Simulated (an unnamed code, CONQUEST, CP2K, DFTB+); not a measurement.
# Running random packing of 73MoO3-27P2O5 (mol %) (72 atoms) with DFTB+

How near does DFTB+ come to plane waves for random packing of 73MoO3-27P2O5 (mol %) (72 atoms)?

Calculated with DFTB+ 25.1; the method is named at each step.

## Step 1: The starting structure

The cell holds 72 atoms: 11 Mo, 53 O and 8 P. Cell: a = 10.124 Å, b = 10.124 Å, c = 10.124 Å, α = 90.0°, β = 90.0°, γ = 90.0°. 72 atoms (11 Mo, 53 O, 8 P) packed at random in a cube at 3.44 g/cm³ and pushed apart as soft spheres, cations and anions kept from their own kind; a start for melting by ab initio MD, not an equilibrated structure. Then every atom was moved at random, 0.03 Å r.m.s. a Cartesian component.

Structure file:

```xyz
72
Lattice="10.1245 0.0000 0.0000 0.0000 10.1245 0.0000 0.0000 0.0000 10.1245" Properties=species:S:1:pos:R:3 pbc="T T T"
Mo    0.3321    7.4331    3.4499
Mo    1.5863    0.7636    6.6279
Mo    3.4523    5.4459    0.5030
Mo    6.5135    7.0502    9.0981
Mo    0.6545    8.3629    6.5974
Mo    2.6046    0.7607    0.0583
Mo    9.8349    4.4207    1.0878
Mo    8.7975    1.0171    6.6553
Mo    8.6711    1.3400    2.6157
Mo    6.6820   10.1119    0.2267
Mo    6.1287    4.0888    4.7547
O     7.6318    6.4357    1.8281
O     5.7296    8.4361    1.4497
O     7.8813    0.4410    8.5719
O     5.4880    1.2360    8.9188
O     3.3001    7.0744    6.1484
O     4.2183    9.5752    4.5719
O     3.8258    0.4953    7.2848
O     0.2345    3.0829    3.0020
O     0.3510    8.8285    1.1349
O     3.3183    3.5150    5.7633
O     2.4201    2.1339    2.1638
O     0.2175    2.0216    7.7417
O     0.4072    5.9398    9.7371
O     8.3979    8.0044    6.2140
O     1.5636    3.4953    0.4939
O     8.7241    0.4841    0.5471
O     0.6822    6.1385    6.6363
O     2.0961    4.6425    7.8961
O     6.1820    6.7955    5.7696
O     7.9409    8.4364   10.0546
O     3.5786    1.7190    4.0890
O     6.2506    5.9348    3.6128
O     7.8923    9.0395    2.2227
O     7.3641    4.0018    9.7750
O     2.7477    4.6287    2.3683
O     1.1859    2.2026    5.0754
O     5.0052    3.2448    3.0723
O     2.2452    7.2602    8.1160
O     9.4770    3.7182    9.2377
O     0.8172    9.1682    4.5900
O     9.6573    4.2655    5.3607
O     6.2722    0.2285    5.2735
O     1.7735    7.0391    1.4041
O     0.7187    9.8481    8.4198
O     2.4893    2.3418    8.6016
O     0.5566    5.3411    2.9184
O     0.5437    0.5269    2.6395
O     8.9586    6.2784    4.5039
O     4.1103    7.1480    9.4297
O     4.4020    3.6012    9.8834
O     7.3954    8.0528    4.1673
O     3.9958    6.3055    3.9100
O     6.0999    0.6475    2.1868
O     3.5745   10.0691    1.7231
O     8.5720    4.9337    7.5494
O     5.3470    3.4098    7.6543
O     5.3938    5.5780    1.3887
O     6.4609    8.8873    7.9355
O     7.6110    2.6559    5.3716
O     9.8211    7.4328    8.1807
O     8.6510    0.6439    4.5946
O     7.9144    4.0510    2.1094
O     0.3157    1.5976    9.9360
P     0.5915    7.6903    9.5840
P     4.3689    7.4094    2.5900
P     2.5200    5.2135    5.0957
P     4.9865    1.9252    6.8798
P     4.3971    8.7084    9.8070
P     8.2381    2.4343    0.1011
P     8.4764    3.5983    6.4169
P     5.0309    9.7955    3.0475
```

The yardstick, on the same geometry:

| Item | Value |
| --- | --- |
| method | Kohn-Sham DFT, PBE, PAW, plane waves (unnamed code); cutoff 420 eV, Γ point, fermi-dirac smearing of 0.05 eV; PAW set soft_2 |
| r.m.s. force component | 2.284 eV/Å |
| longest force | 7.892 eV/Å |
| pressure | -25.74 GPa |
| SCF cycles | 16 |
| time | 14 s on 4 threads of AMD EPYC 7R32 (Zen 2), shared host |
| CPU time | 49 s |

## Step 2: GFN1-xTB

Method: GFN1-xTB tight binding, diagonalisation.

The input, dftb_in.hsd:

```
Geometry = GenFormat {
  <<< geo.gen
}
Driver = {}
Hamiltonian = xTB {
  Method = "GFN1-xTB"
  SccTolerance = 1e-06
  MaxSccIterations = 300
  Mixer = Broyden { MixingParameter = 0.2 }
  Filling = Fermi { Temperature [K] = 580 }
  KPointsAndWeights = { 0.0 0.0 0.0 1.0 }
}
Analysis {
  PrintForces = Yes
  MullikenAnalysis = Yes
}
ParserOptions { ParserVersion = 14 }
```

The input, geo.gen:

```
72 F
Mo O P
1 1 0.03280 0.73417 0.34075
2 1 0.15668 0.07542 0.65464
3 1 0.34098 0.53789 0.04968
4 1 0.64334 0.69635 0.89862
5 1 0.06465 0.82601 0.65163
6 1 0.25726 0.07513 0.00576
7 1 0.97140 0.43663 0.10744
8 1 0.86893 0.10046 0.65735
9 1 0.85645 0.13235 0.25835
10 1 0.65998 0.99876 0.02239
11 1 0.60533 0.40385 0.46962
12 2 0.75380 0.63566 0.18056
13 2 0.56591 0.83324 0.14319
14 2 0.77844 0.04356 0.84665
15 2 0.54205 0.12208 0.88091
16 2 0.32595 0.69874 0.60728
17 2 0.41664 0.94575 0.45157
18 2 0.37788 0.04892 0.71952
19 2 0.02316 0.30450 0.29651
20 2 0.03467 0.87199 0.11209
21 2 0.32775 0.34718 0.56924
22 2 0.23903 0.21077 0.21372
23 2 0.02148 0.19967 0.76465
24 2 0.04022 0.58668 0.96174
25 2 0.82946 0.79060 0.61376
26 2 0.15444 0.34523 0.04878
27 2 0.86168 0.04781 0.05404
28 2 0.06738 0.60630 0.65547
29 2 0.20703 0.45854 0.77990
30 2 0.61060 0.67119 0.56987
31 2 0.78433 0.83327 0.99310
32 2 0.35346 0.16979 0.40387
33 2 0.61737 0.58618 0.35684
34 2 0.77952 0.89283 0.21954
35 2 0.72735 0.39526 0.96548
36 2 0.27139 0.45718 0.23392
37 2 0.11713 0.21755 0.50130
38 2 0.49437 0.32049 0.30345
39 2 0.22176 0.71709 0.80162
40 2 0.93605 0.36725 0.91241
41 2 0.08072 0.90555 0.45336
42 2 0.95385 0.42130 0.52948
43 2 0.61951 0.02257 0.52087
44 2 0.17517 0.69525 0.13868
45 2 0.07099 0.97270 0.83163
46 2 0.24587 0.23130 0.84958
47 2 0.05498 0.52754 0.28825
48 2 0.05370 0.05204 0.26070
49 2 0.88484 0.62012 0.44485
50 2 0.40598 0.70601 0.93137
51 2 0.43479 0.35569 0.97619
52 2 0.73045 0.79538 0.41161
53 2 0.39467 0.62280 0.38619
54 2 0.60249 0.06395 0.21599
55 2 0.35305 0.99453 0.17019
56 2 0.84666 0.48730 0.74566
[... 16 atom lines left out ...]
0.0 0.0 0.0
10.12450 0.00000 0.00000
0.00000 10.12450 0.00000
0.00000 0.00000 10.12450
```

Command:

```console
$ OMP_NUM_THREADS=1 dftb+ > output.txt
```

What it wrote:

```text
Reading input file 'dftb_in.hsd'
Parser version: 14
--------------------------------------------------------------------------------
Processed input in HSD format written to 'dftb_pin.hsd'
Starting initialization...
--------------------------------------------------------------------------------
WARNING!
-> Dipole printed for extended system : value printed is not well defined
Mode:                        Static calculation
Self consistent charges:     Yes
SCC-tolerance:                 0.100000E-05
Max. scc iterations:                    300
Shell resolved Hubbard:      Yes
Spin polarisation:           No
Nr. of up electrons:           212.000000
Nr. of down electrons:         212.000000
Periodic boundaries:         Yes
Electronic solver:           Relatively robust
Mixer:                       Broyden mixer
Mixing parameter:                  0.200000
Nr. of chrg. vec. in memory:            300
Max. SCC-cycles:                        300
tblite library version:      0.3.0
-> parametrization:          GFN1-xTB
-> repulsion:                Yes
-> dispersion:               Yes
-> halogen bonding:          Yes
-> electrostatics:           Yes
   -> isotropic:             Yes
   -> anisotropic:           No
   -> third-order:           Yes
Electronic temperature:              0.183675E-02 H      0.499806E-01 eV
Initial charges:             Set automatically (system chrg:   0.000E+00)
Included shells:            Mo:  d, s, p
                             O:  s, p
                             P:  s, p, d
K-points and weights:           1:  0.000000  0.000000  0.000000     1.000000
K-points in absolute space:     1:  0.000000  0.000000  0.000000
Extra options:
                             Mulliken analysis
                             Force calculation
Force type                   original
--------------------------------------------------------------------------------
***  Geometry step: 0
 iSCC Total electronic   Diff electronic      SCC error
    1   -0.24449071E+03    0.00000000E+00    0.40302941E+01
    2   -0.25573373E+03   -0.24449071E+03    0.41379564E+01
    3   -0.25502989E+03   -0.11243020E+02    0.32532119E+01
    4   -0.24661520E+03    0.70383891E+00    0.58758170E+01
    5   -0.27382878E+03    0.84146902E+01    0.20091004E+01
    6   -0.27025496E+03   -0.27213582E+02    0.31273455E+01
    7   -0.27761766E+03    0.35738246E+01    0.24060367E+01
    8   -0.27850731E+03   -0.73626972E+01    0.33982333E+01
    9   -0.28236658E+03   -0.88965658E+00    0.30026544E+01
   10   -0.28361463E+03   -0.38592652E+01    0.20923876E+01
   11   -0.28803426E+03   -0.12480487E+01    0.94598981E+00
   12   -0.28491743E+03   -0.44196347E+01    0.25627112E+01
[...]
>> Charges saved for restart in charges.bin
[...]
>> Charges saved for restart in charges.bin
[...]
44   -0.28978898E+03    0.43169962E-07    0.46279247E-05
   45   -0.28978898E+03    0.14571697E-07    0.26243085E-05
   46   -0.28978898E+03   -0.48659103E-08    0.17898520E-05
   47   -0.28978898E+03    0.40436703E-08    0.19751750E-05
>> Charges saved for restart in charges.bin
   48   -0.28978898E+03    0.20507400E-08    0.70324916E-06
Total Energy:                     -289.9722962342 H        -7890.5476 eV
Extrapolated to 0K:               -289.9837669316 H        -7890.8598 eV
Total Mermin free energy:         -289.9952376291 H        -7891.1719 eV
Force related energy:             -289.9952376291 H        -7891.1719 eV
Volume:                              0.700353E+04 au^3   0.103782E+04 A^3
Pressure:                           -0.913535E-03 au    -0.268771E+11 Pa
```

detailed.out:

```text
Fermi distribution function
Calculation with static geometry
********************************************************************************
 iSCC Total electronic   Diff electronic      SCC error
   48   -0.28978898E+03    0.20507400E-08    0.70324916E-06
********************************************************************************
 Total charge:     0.00000000
 Atomic gross charges (e)
 Atom           Charge
    1       2.07778115
    2       1.56997127
    3       1.99950360
    4       1.69791225
    5       1.48692103
    6       2.06453210
    7       2.19497241
    8       1.74920970
    9       2.05110584
   10       1.98610873
   11       1.87548748
   12      -0.37780721
[...]
68       0.51058761
   69       0.29382144
   70       0.37353004
   71       0.41738408
   72       0.55197831
Fermi level:                        -0.3817244116 H          -10.3872 eV
Band energy:                      -224.2643032966 H        -6102.5422 eV
TS:                                  0.0229413949 H            0.6243 eV
Band free energy (E-TS):          -224.2872446915 H        -6103.1665 eV
Extrapolated E(0K):               -224.2757739940 H        -6102.8543 eV
Input / Output electrons (q):    424.0000000000    424.0000000000
Energy H0:                        -293.5551626706 H        -7988.0424 eV
Energy SCC:                          3.7661826670 H          102.4830 eV
Total Electronic energy:          -289.7889800036 H        -7885.5594 eV
Repulsive energy:                    0.0979610566 H            2.6657 eV
Halogen correction energy:           0.0000000000 H            0.0000 eV
Total energy:                     -289.9722962342 H        -7890.5476 eV
Extrapolated to 0:                -289.9837669316 H        -7890.8598 eV
Total Mermin free energy:         -289.9952376291 H        -7891.1719 eV
Force related energy:             -289.9952376291 H        -7891.1719 eV
Non-constrained calculation
SCC converged
Total Forces
    1     -0.064621987706     -0.035537241868      0.003777629139
    2      0.005484960040      0.141987738491     -0.063615875734
    3      0.025212487276     -0.136564130247      0.069261085244
    4      0.066624156374      0.058919272931     -0.024179289837
    5     -0.032069193963     -0.125538368687      0.035562794316
    6     -0.077481342751      0.140853106187      0.027115531624
    7      0.043194856101     -0.002270086289      0.019126009861
    8     -0.019390857858     -0.022574917259      0.007000939873
    9      0.162281079451     -0.066145998510      0.092600003332
   10      0.060556010240     -0.031441156085     -0.039160849072
   11     -0.059370987654      0.055097813435     -0.135347274486
[...]
68     -0.011174321750      0.015078277132      0.091388158049
   69      0.016047263789     -0.033826239913      0.006980810184
   70      0.025336021938      0.094095283896     -0.076743601815
   71      0.124899068747      0.121021759610      0.001199936909
   72     -0.040370332579      0.033180016345      0.068162104912
Total stress tensor
     -0.000688388414      0.000018079076      0.000031350103
      0.000018079076     -0.000939774427      0.000133470646
      0.000031350103      0.000133470646     -0.001112440727
Total lattice derivs
      0.251987149054     -0.006617913135     -0.011475822398
     -0.006617913135      0.344007937717     -0.048857428464
     -0.011475822398     -0.048857428464      0.407213081791
Maximal derivative component:        0.162281E+00 au
Volume:                              0.700353E+04 au^3
Pressure:                           -0.913535E-03 au    -0.268771E+11 Pa
Warning: dipole moment is not defined absolutely!
Dipole moment:   22.70582131   -3.70454406  -70.04427724 au
Dipole moment:   57.71244580   -9.41601255 -178.03480876 Debye
```

Banners, paths, timers and routine set-up lines are dropped from the logs unmarked, and long logs keep their key lines alone; longer cuts are marked.

Numbers from this run, and their distance from the reference:

* r.m.s. force component: 2.676 eV/Å
* r.m.s. difference of force components: 986 meV/Å
* longest difference of force vectors: 4693 meV/Å
* force difference over r.m.s. force: 43.17 %
* slope of forces against the reference's: 1.093
* correlation of force components: 0.9331
* pressure: -26.88 GPa
* pressure difference: -1.136 GPa

Length of the force difference by element (eV/Å):

```csv
element,atoms,mean,most
Mo,11,2.5,4.7
O,53,1.2,3.1
P,8,1.8,2.8
```

Local excerpt of 10 atoms (numbers count through the whole input) about P68, one of the 8 P atoms; x, y, z are measured from there.

```csv
atom,x,y,z,distance (Å),Mulliken charge (e),Fx,Fy,Fz (eV/Å)
P68,0.00,0.00,0.00,0.00,0.51,-0.57,0.78,4.70
O57,0.36,1.48,0.77,1.71,-0.37,-0.61,-3.98,-3.98
O18,-1.16,-1.43,0.40,1.89,-0.51,-1.06,2.15,-1.14
O15,0.50,-0.69,2.04,2.21,-0.58,0.57,-2.62,1.82
O21,-1.67,1.59,-1.12,2.56,-0.42,-0.45,5.15,-2.06
O43,1.29,-1.70,-1.61,2.67,-0.41,0.34,1.56,-0.15
O46,-2.50,0.42,1.72,3.06,-0.46,0.88,-3.28,1.62
O60,2.62,0.73,-1.51,3.11,-0.56,-2.16,3.04,0.47
O32,-1.41,-0.21,-2.79,3.13,-0.28,0.16,0.30,-2.45
Mo11,1.14,2.16,-2.13,3.24,1.88,-3.05,2.83,-6.96
```

Forces lie 43 % from the reference's.

## Step 3: Outcome

```
force difference from the reference : DFTB+ GFN1-xTB, 43 %
```

Tight binding differs by 43 % (DFTB+ GFN1-xTB); it is another model, with fitted parameters of its own, and the xTB methods hold dispersion. Periodic xTB results under one method name differ between programs and library versions (DFTB+ here holds tblite 0.3). The reference's stress is far from hydrostatic: its diagonal is -19.8, -27.5, -29.9 GPa, compression counted positive. The reference's pressure of -26 GPa belongs to a cell and atoms that aren't relaxed at this level. The runs have no spin polarisation, so moments on Mo can't form, and no Hubbard term. The electronic-structure runs sample only Γ, in a cell whose shortest periodic width is 10 Å, which is coarse for a cell with partly filled levels.

[Also dropped from logs without a mark: logging warnings of Python, and SIESTA's first energy breakdown and zero terms.]

[Logs are printed without paths, hosts, clocks, repeated set-up lines and the standing remarks that a program may print on its own settings, such as how far it seeks lower states.]

[Hosts, paths, dates, database ids (printed as entryN), source tags and the programs' standing remarks are cut or masked in the printed files.]
